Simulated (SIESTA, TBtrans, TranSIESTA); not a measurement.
# Transport through 7 atomic layers of InAs(001), As-terminated, between Mo(100) leads (relaxed at zero bias, lead layers held), part 2 of 4

Which level of theory is enough for the transmission of 7 atomic layers of InAs(001), As-terminated, between Mo(100) leads (relaxed at zero bias, lead layers held)? The current runs along the third cell vector; the first and last atoms are layers of the leads.

SIESTA 5.4.2, TranSIESTA 5.4.2 and TBtrans 5.4.2; PBE, numerical atomic orbitals (DZP), PseudoDojo norm-conserving files converted to PSML; other levels are named step by step (the session's first sound run).

So far. Step 2 (Relaxing the channel): The path lists 8 of the run's 9 geometries; the energy of the last one is missing from the table. From the first geometry to the last the energy changes by -0.898 eV. Step 3 (One principal layer of the lead): SIESTA lists orbital radii in bohr. The longest on the lead's atoms, 7.78 bohr, is 4.12 Å, so two such orbitals overlap up to 8.23 Å; the nearest atoms of layers two apart are 8.21 Å apart.

**4. The junction at zero bias**

This step: PBE, numerical atomic orbitals (DZP), PseudoDojo norm-conserving files converted to PSML; open system by non-equilibrium Green functions (TranSIESTA 5.4.2).

System of this step: 7 atomic layers of InAs(001), As-terminated, between Mo(100) leads as built, then relaxed. The cell holds 33 atoms: 26 Mo, 4 As and 3 In. Cell: a = 4.469 Å, b = 4.469 Å, c = 31.477 Å, α = 90.0°, β = 90.0°, γ = 90.0°. Regions: left electrode layer, 8 atoms (8 Mo); scattering region, 17 atoms (10 Mo, 4 As and 3 In); right electrode layer, 8 atoms (8 Mo). The structure's axis is c.

The scattering region is made self-consistent with the leads attached; the density comes from a contour in the complex plane, and the charge is free to flow in or out.

DEV.fdf reads:

```
SystemLabel DEV
NumberOfAtoms 33
NumberOfSpecies 3
%block ChemicalSpeciesLabel
  1 42 Mo
  2 33 As
  3 49 In
%endblock ChemicalSpeciesLabel
LatticeConstant 1.0 Ang
%block LatticeVectors
  4.468915 0.000000 0.000000
  0.000000 4.468915 0.000000
  0.000000 0.000000 31.477315
%endblock LatticeVectors
AtomicCoordinatesFormat Ang
%block AtomicCoordinatesAndAtomicSpecies
  0.000000 0.000000 0.790000 1
  2.234457 2.234457 0.790000 1
  2.234457 0.000000 2.370000 1
  0.000000 2.234457 2.370000 1
  0.000000 0.000000 3.950000 1
  2.234457 2.234457 3.950000 1
  2.234457 0.000000 5.530000 1
  0.000000 2.234457 5.530000 1
  -0.000001 -0.000001 7.077742 1
  2.234457 2.234457 7.138904 1
  2.234457 -0.000001 8.624289 1
  -0.000001 2.234457 8.589062 1
  -0.000000 -0.000000 10.002735 2
  2.234457 -0.000000 11.840691 3
  2.234457 2.234457 13.402746 2
  -0.000000 2.234457 14.948333 3
  -0.000000 -0.000000 16.492995 2
  2.234457 -0.000000 18.051161 3
  2.234456 2.234457 19.880033 2
  2.234456 -0.000001 21.262257 1
  -0.000000 2.234455 21.298899 1
  -0.000001 -0.000002 22.752733 1
  2.234456 2.234456 22.815861 1
  2.234457 -0.000001 24.372279 1
  -0.000001 2.234457 24.366807 1
  0.000000 0.000000 25.947315 1
  2.234457 2.234457 25.947315 1
  2.234457 0.000000 27.527315 1
  0.000000 2.234457 27.527315 1
  0.000000 0.000000 29.107315 1
  2.234457 2.234457 29.107315 1
  2.234457 0.000000 30.687315 1
  0.000000 2.234457 30.687315 1
%endblock AtomicCoordinatesAndAtomicSpecies
XC.Functional GGA
XC.Authors PBE
PAO.BasisSize DZP
PAO.EnergyShift 0.01 Ry
PAO.SplitNorm 0.15
Mesh.Cutoff 300 Ry
ElectronicTemperature 300 K
Spin non-polarized
MaxSCFIterations 200
SCF.MustConverge true
SCF.DM.Tolerance 0.002
SCF.H.Tolerance 0.03 eV
TS.SCF.DM.Tolerance 0.0001
TS.SCF.H.Tolerance 2.205e-04 Ry
SCF.Mixer.Method Pulay
SCF.Mixer.Weight 0.05
SCF.Mixer.History 10
WriteMullikenPop 1
%block kgrid.MonkhorstPack
  6 0 0 0.0
  0 6 0 0.0
  0 0 2 0.0
%endblock kgrid.MonkhorstPack
%block TS.Elecs
  Left
  Right
%endblock TS.Elecs
%block TS.Elec.Left
  HS ELEC.TSHS
  DM-init bulk
  chemical-potential Left
  semi-inf-direction -A3
  electrode-position 1
  bulk true
  Eta 0.0001 eV
  Out-of-core true
  tbt.Out-of-core false
%endblock TS.Elec.Left
%block TS.Elec.Right
  HS ELEC.TSHS
  DM-init bulk
  chemical-potential Right
  semi-inf-direction +A3
  electrode-position end -1
  bulk true
  Eta 0.0001 eV
  Out-of-core true
  tbt.Out-of-core false
%endblock TS.Elec.Right
%block TS.ChemPots
  Left
  Right
%endblock TS.ChemPots
%block TS.ChemPot.Left
  mu V/2
  contour.eq
    begin
      C-Left
      T-Left
    end
%endblock TS.ChemPot.Left
%block TS.Contour.C-Left
  part circle
  from -80.0 eV + V/2 to -10 kT + V/2
  points 40
  method g-legendre
%endblock TS.Contour.C-Left
%block TS.Contour.T-Left
  part tail
  from prev to inf
  points 10
  method g-fermi
%endblock TS.Contour.T-Left
%block TS.ChemPot.Right
  mu -V/2
  contour.eq
    begin
      C-Right
      T-Right
    end
%endblock TS.ChemPot.Right
%block TS.Contour.C-Right
  part circle
  from -80.0 eV - V/2 to -10 kT - V/2
  points 40
  method g-legendre
%endblock TS.Contour.C-Right
%block TS.Contour.T-Right
  part tail
  from prev to inf
  points 10
  method g-fermi
%endblock TS.Contour.T-Right
TS.Elecs.Neglect.Principal true
TS.Contours.Eq.Pole 2.5 eV
%block TS.Contours.nEq
  neq
%endblock TS.Contours.nEq
%block TS.Contour.nEq.neq
  part line
  from -|V|/2 - 5 kT to |V|/2 + 5 kT
  delta 0.02 eV
  method mid-rule
%endblock TS.Contour.nEq.neq
Diag.ParallelOverK true
SaveElectrostaticPotential true
DM.UseSaveDM true
SolutionMethod transiesta
TS.Voltage 0 eV
TS.SCF.dQ.Converge false
TS.Contours.nEq.Eta 0.005 eV
```

Command:

```console
OMP_NUM_THREADS=1 mpirun -n 4 siesta DEV.fdf > dzp.scf0.out
```

The log of the run:

```text
[set-up: chosen lines alone; mixer, timer, moment and ruler lines and repeats of a warning are left out throughout]
                           *  WELCOME TO SIESTA  *
reinit: Reading from file DEV.fdf
reinit: System Label: DEV
Semicore shell(s) with  8 electrons included in the valence for Mo
Semicore shell(s) with 10 electrons included in the valence for As
Semicore shell(s) with 10 electrons included in the valence for In
# WARNING: This information might be incomplete!
siesta: System type = bulk
initatomlists: Number of atoms, orbitals, and projectors:     33   620   594
redata: Spin configuration                          = none
redata: Mesh Cutoff                                 =   300.0000 Ry
redata: Max. number of SCF Iter                     =      200
Total number of electrons:   463.000000
siesta: k-grid: Number of k-points = 46
Electrode: Left has very few k-points in the semi-infinite direction, at least 20 is recommended.
ts: Voltage                                         =    0.0000 Volts
ts: Electronic temperature                          =  300.000000 K
ts: Solution method                                 =    BTD
ts:           >> Electrodes <<
ts: >> Left
ts:   Semi-infinite direction for electrode         = negative wrt. E3
ts:   Chemical shift                                =    0.000000 eV
ts:   Electronic temperature                        =  300.000000 K
ts:   Bulk H, S in electrode region                 =    T
ts: >> Right
ts:   Semi-infinite direction for electrode         = positive wrt. E3
ts:   Chemical shift                                =    0.000000 eV
ts:   Electronic temperature                        =  300.000000 K
ts:   Bulk H, S in electrode region                 =    T
ts:            >> Residual contour <<
ts:    Number of poles                              =   16
ts:          >> Equilibrium contour <<
 Left principal cell is extending out with 128 elements:
    Atom 7 connects with atom 1
    Orbital 122 connects with orbital 8
    Hamiltonian value: |H(122,7608)|@R=2 =  0.431E-06 eV
    Overlap          :  S(122,7608)|@R=2 = -0.528E-11
 Right principal cell is extending out with 128 elements:
    Atom 1 connects with atom 7
    Orbital 8 connects with orbital 122
    Hamiltonian value: |H(8,11522)|@R=-2 =  0.431E-06 eV
    Overlap          :  S(8,11522)|@R=-2 = -0.528E-11
Attempting to read DM, EDM from TSDE file... Failed...
Attempting to read DM from file... Failed...
transiesta: Initialization run using siesta
InitMesh: MESH = 48 x 48 x 360 = 829440
InitMesh: Mesh cutoff (required, used) =   300.000   318.846 Ry
[...]
iscf     Eharris(eV)        E_KS(eV)     FreeEng(eV)     dDmax    Ef(eV) dHmax(eV)
   scf:    1   -66229.990144   -66551.006122   -66551.051351  1.121948 -2.168670 83.011252
   scf:    2   -62378.744174   -65364.501094   -65364.543971  0.494762 -0.968122352.844868
   scf:    3   -66731.672763   -66627.221135   -66627.251757  0.517904 -2.225602 21.899371
   scf:    4   -66636.810197   -66634.883261   -66634.921933  0.091118 -2.254683 12.973679
   scf:    5   -66636.386506   -66636.580595   -66636.617501  0.029992 -2.268964 10.670829
   scf:    6   -66641.693183   -66639.484854   -66639.516550  0.048703 -2.322244 15.163169
   scf:    7   -66667.111586   -66656.444396   -66656.477068  0.357720 -3.047225 17.501379
   scf:    8   -66661.921913   -66660.480251   -66660.516798  0.064481 -3.321354  5.177626
   scf:    9   -66661.296040   -66660.984297   -66661.021959  0.030145 -3.443881  1.941601
   scf:   10   -66660.999628   -66661.122384   -66661.160933  0.020558 -3.446119  4.004442
   scf:   11   -66660.972229   -66661.221755   -66661.262452  0.021770 -3.546697  2.452908
   scf:   12   -66661.204408   -66661.305468   -66661.345636  0.018627 -3.543103  0.746673
   scf:   13   -66661.306280   -66661.326170   -66661.367156  0.004657 -3.553191  0.676494
   scf:   14   -66661.334893   -66661.331550   -66661.372440  0.001981 -3.558738  0.443265
   scf:   15   -66661.331687   -66661.333408   -66661.374235  0.003488 -3.570576  0.520326
   scf:   16   -66661.337512   -66661.336375   -66661.376988  0.002088 -3.572873  0.100170
   scf:   17   -66661.336685   -66661.336577   -66661.377167  0.000565 -3.574746  0.083880
   scf:   18   -66661.336748   -66661.336671   -66661.377239  0.000281 -3.575957  0.093726
   scf:   19   -66661.337148   -66661.336944   -66661.377440  0.001180 -3.582653  0.024483
SCF Convergence by DM+H criterion
max |DM_out - DM_in|         :     0.0011802613
max |H_out - H_in|      (eV) :     0.0244826545
SCF cycle converged after 19 iterations
[...]
*  WELCOME TO TRANSIESTA  *
[...]
transiesta: Initializing bulk DM in electrodes.
[...]
transiesta: Charge distribution, target =    463.00000
Total charge                  [Q]  :    462.95491
Device                        [D]  :    235.77389
Left                          [E1] :   108.72120
Left                 / device [C1] :     3.16674
Right                         [E2] :   108.72120
Right                / device [C2] :     3.29307
Other                         [O]  :      3.27880
Excess charge                [dQ]  : -4.50879E-02
ts-q:         D        E1        C1        E2        C2         dQ
ts-q:  1404.914   108.721  -969.329   108.721 -1362.819 -0.117E+04
[...]
iscf     Eharris(eV)        E_KS(eV)     FreeEng(eV)     dDmax    Ef(eV) dHmax(eV)
ts-scf:    1  9898272.721447  3667167.400761  3667167.400761973.145554 -3.582653**********
ts-q:    60.134   108.721    -6.524   108.721    -0.086 -0.189E+03
ts-scf:    2  -995815.637251      732.506389      732.506389889.345087 -3.582653**********
[... further lines left out ...]
ts-q:     0.117   108.721    -0.239   108.721    -0.175 -0.243E+03
ts-scf:   18    10269.253195    10269.222078    10269.222078  0.001384 -3.582653  4.494703
ts-q:     0.117   108.721    -0.241   108.721    -0.174 -0.243E+03
ts-scf:   19    10268.964186    10268.643281    10268.643281  0.007453 -3.582653  1.442813
ts-q:     0.117   108.721    -0.241   108.721    -0.175 -0.243E+03
ts-scf:   20    10268.683358    10268.681923    10268.681923  0.001697 -3.582653  0.115330
ts-q:     0.117   108.721    -0.241   108.721    -0.175 -0.243E+03
ts-scf:   21    10268.681402    10268.679519    10268.679519  0.000029 -3.582653  0.101306
ts-q:     0.117   108.721    -0.241   108.721    -0.175 -0.243E+03
ts-scf:   22    10268.679516    10268.678476    10268.678476  0.000010 -3.582653  0.096220
ts-q:     0.117   108.721    -0.241   108.721    -0.175 -0.243E+03
ts-scf:   23    10268.678474    10268.677493    10268.677493  0.000010 -3.582653  0.091415
ts-q:     0.117   108.721    -0.241   108.721    -0.175 -0.243E+03
ts-scf:   24    10268.677436    10268.659114    10268.659114  0.000177 -3.582653  0.003670
ts-q:     0.117   108.721    -0.241   108.721    -0.175 -0.243E+03
ts-scf:   25    10268.659116    10268.659116    10268.659116  0.000000 -3.582653  0.003600
ts-q:     0.117   108.721    -0.241   108.721    -0.175 -0.243E+03
ts-scf:   26    10268.659117    10268.659095    10268.659095  0.000000 -3.582653  0.003413
ts-q:     0.117   108.721    -0.241   108.721    -0.175 -0.243E+03
ts-scf:   27    10268.659096    10268.659077    10268.659077  0.000000 -3.582653  0.003243
ts-q:     0.117   108.721    -0.241   108.721    -0.175 -0.243E+03
ts-scf:   28    10268.659079    10268.659054    10268.659054  0.000000 -3.582653  0.003064
ts-q:     0.117   108.721    -0.241   108.721    -0.175 -0.243E+03
ts-scf:   29    10268.659056    10268.659038    10268.659038  0.000000 -3.582653  0.002911
SCF Convergence by DM+H criterion
max |DM_out - DM_in|         :     0.0000002448
max |H_out - H_in|      (eV) :     0.0029107828
     Q(TS) - Q(dev)          :  -242.5771980460
SCF cycle converged after 29 iterations
[...]
siesta: E_KS(eV) =            23586.0798
[...]
Max 4927.814980    constrained
[...]
Max 4927.814980    constrained
[...]
transiesta: Charge distribution, target =    463.00000
Total charge                  [Q]  :    220.42280
Device                        [D]  :      0.11687
Left                          [E1] :   108.72120
Left                 / device [C1] :    -0.24062
Right                         [E2] :   108.72120
Right                / device [C2] :    -0.17465
Other                         [O]  :      3.27880
Excess charge                [dQ]  : -2.42577E+02
[...]
siesta: Final energy (eV):
siesta:  Band Struct. = -106402.507266
siesta:       Kinetic =    9605.440645
siesta:       Hartree = -496243.299668
siesta:         Edftu =       0.000000
siesta:       Eso     =       0.000000
siesta:    Ext. field =       0.000000
siesta:         Exch. =   -6364.384020
siesta:         Corr. =    -443.595039
siesta:     Bulk bias =       0.000000
siesta:   Exch.-corr. =   -6807.979059
siesta:  Ion-electron =  509265.197784
siesta:       Ion-ion =    7766.720057
siesta:       Ekinion =       0.000000
siesta: D3 dispersion =       0.000000
siesta:         Total =   23586.079759
ts:         E-dN  =       0.000000
ts:     Band Stru =     190.386627
ts:       Kinetic =       1.995923
ts:      Ion-elec =  505551.221785
ts:         Total =   10268.659038
siesta:         Fermi =      -3.582653
[...]
WARNING: BASIS_ENTHALPY and BASIS_HARRIS_ENTHALPY files are deprecated. They will be removed in future releases.
[...]
Job completed
Job completed
```

Elapsed: 13 min, on 4 MPI ranks of Arm Neoverse V1, shared host; peak memory 1.7 GiB.

The run finished; it serves as a test, and its numbers are not taken as the result.

The cycle met its tolerances with 243 electrons missing, so this case is not a sound solution and its transmission is not used. The charge balance is the check that shows it.

**5. Self-consistent junction, 0 V, case periodic cell**

This step: PBE, numerical atomic orbitals (DZP), PseudoDojo norm-conserving files converted to PSML; periodic run of the junction (SIESTA 5.4.2).

Changed here: periodic cell. A periodic run needs no contour and no self-energies in its cycle; at zero bias it agrees with the open one where the leads screen well.

DEV.fdf: that of step 4 with these lines changed.

```diff
@@ -60,6 +60,4 @@
 SCF.MustConverge true
-SCF.DM.Tolerance 0.002
-SCF.H.Tolerance 0.03 eV
-TS.SCF.DM.Tolerance 0.0001
-TS.SCF.H.Tolerance 2.205e-04 Ry
+SCF.DM.Tolerance 0.0001
+SCF.H.Tolerance 0.001 eV
 SCF.Mixer.Method Pulay
@@ -157,5 +155,3 @@
 DM.UseSaveDM true
-SolutionMethod transiesta
-TS.Voltage 0 eV
-TS.SCF.dQ.Converge false
-TS.Contours.nEq.Eta 0.005 eV
+SolutionMethod diagon
+TS.HS.Save true
```

Command:

```console
OMP_NUM_THREADS=1 mpirun -n 4 siesta DEV.fdf > periodic.scf0.out
```

The log of the run:

```text
[...]
initatomlists: Number of atoms, orbitals, and projectors:     33   620   594
siesta: k-grid: Number of k-points = 46
Attempting to read DM from file... Failed...
InitMesh: MESH = 48 x 48 x 360 = 829440
[...]
iscf     Eharris(eV)        E_KS(eV)     FreeEng(eV)     dDmax    Ef(eV) dHmax(eV)
[...]
scf:   27   -66661.337156   -66661.337154   -66661.377556  0.000035 -3.473699  0.002349
   scf:   28   -66661.337160   -66661.337157   -66661.377556  0.000047 -3.473716  0.001362
   scf:   29   -66661.337160   -66661.337159   -66661.377557  0.000024 -3.473778  0.001054
   scf:   30   -66661.337160   -66661.337159   -66661.377557  0.000011 -3.473800  0.000777
[...]
SCF Convergence by DM+H criterion
max |DM_out - DM_in|         :     0.0000108271
max |H_out - H_in|      (eV) :     0.0007766723
SCF cycle converged after 30 iterations
siesta:         Total =  -66661.337159
siesta:         Fermi =      -3.473800
Job completed
```

Wall time 6.9 min (4 MPI ranks); peak memory 1.7 GiB.

Counted from each run's Fermi level, the end layer's on-site energies lie 0.0040 eV from those of the bulk electrode, a small step on average.

(Continued in part 3 of 4.)

[Logs are printed without paths, hosts, clocks, repeated set-up lines and the standing remarks that a program may print on its own settings, such as how far it seeks lower states.]

[Hosts, paths, dates, database ids (printed as entryN), source tags and the programs' standing remarks are cut or masked in the printed files.]

[The hand estimate by Mott's formula is printed only where it lies within 25 % of the full integral.]
